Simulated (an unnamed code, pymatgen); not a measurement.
## Powder indexing, worked

Radiation: Mo Kα1 X-rays, λ = 0.7093 Å. One phase. It contains Cd, Ca and O.

Calculated pattern (pymatgen): kinematic powder X-ray diffraction, neutral independent atoms without anomalous dispersion, Lorentz-polarisation factor of an unpolarised beam without monochromator, isotropic B of 0.5 Å² (Cd), 0.87 Å² (Ca) and 0.84 Å² (O). Listed are all lines between 1° and 45°.

```csv
2θ (°),I
8.296,15.5
11.743,40.2
14.394,100.0
16.636,66.0
18.616,10.1
20.411,18.1
23.611,43.9
25.065,5.7
26.445,7.9
27.761,39.9
29.022,14.1
30.235,2.7
31.405,8.8
33.636,6.0
34.703,3.5
35.743,4.2
36.757,13.9
37.747,15.1
38.716,2.5
39.665,1.9
41.508,10.1
42.405,1.1
43.286,4.1
44.154,8.7
```

Find the lattice, the cell and the symmetry.

Take 1/d² = (2 sin θ/λ)² for each line. The values are whole multiples N of one number, 0.041598 Å⁻², so the metric is cubic with N = h² + k² + l².

| 2θ (°) | 1/d² (Å⁻²) | N | hkl | a = d√N (Å) |
| --- | --- | --- | --- | --- |
| 8.296 | 0.04160 | 1 | 100 | 4.9030 |
| 11.743 | 0.08320 | 2 | 110 | 4.9029 |
| 14.394 | 0.12479 | 3 | 111 | 4.9031 |
| 16.636 | 0.16639 | 4 | 200 | 4.9030 |
| 18.616 | 0.20799 | 5 | 210 | 4.9030 |
| 20.411 | 0.24959 | 6 | 211 | 4.9030 |
| 23.611 | 0.33279 | 8 | 220 | 4.9030 |
| 25.065 | 0.37436 | 9 | 221, 300 | 4.9031 |
| 26.445 | 0.41597 | 10 | 310 | 4.9031 |
| 27.761 | 0.45756 | 11 | 311 | 4.9031 |
| 29.022 | 0.49916 | 12 | 222 | 4.9031 |
| 30.235 | 0.54077 | 13 | 320 | 4.9030 |
| 31.405 | 0.58236 | 14 | 321 | 4.9031 |
| 33.636 | 0.66557 | 16 | 400 | 4.9030 |

(The table shows the first 14 lines; the rest index alike.) Cell: a = 4.9030 Å; volume 117.9 Å³.

In the true structure no condition holds for general hkl: the lattice is primitive. The space group sets no further condition on zones or rows. Absences alone leave P23, Pm-3, P432, P-43m and Pm-3m; intensities must choose among them.

The lines alone don't give the cell's content. In the model, 1 formula unit of Ca3CdO fills the cell, 23.6 Å³ a site, density 3.50 g/cm³.

Structure used (Ca3CdO, Pm-3m (no. 221)):

```csv
site,atom,x,y,z
1a,Cd,0,0,0
3c,Ca,1/2,1/2,0
1b,O,1/2,1/2,1/2
```

The structure is made up (other elements in a known structure type) and was relaxed with DFT (PBE) in that symmetry; it need not be stable.

Run times and hardware (Ca3CdO), all on 4 threads of AMD EPYC 9R14 (Zen 4), shared host:

| program | run | level | atoms | k-mesh | cutoff | wall time |
| --- | --- | --- | --- | --- | --- | --- |
| pymatgen | X-ray powder pattern | – | – | – | – | 1.2 s |
| unnamed code | cell relaxation | PBE | 5 | 6×6×6 | 420 eV | 4.1 s |

[Logs are printed without paths, hosts, clocks, repeated set-up lines and the standing remarks that a program may print on its own settings, such as how far it seeks lower states.]

[A formula made up here can match a known compound.]
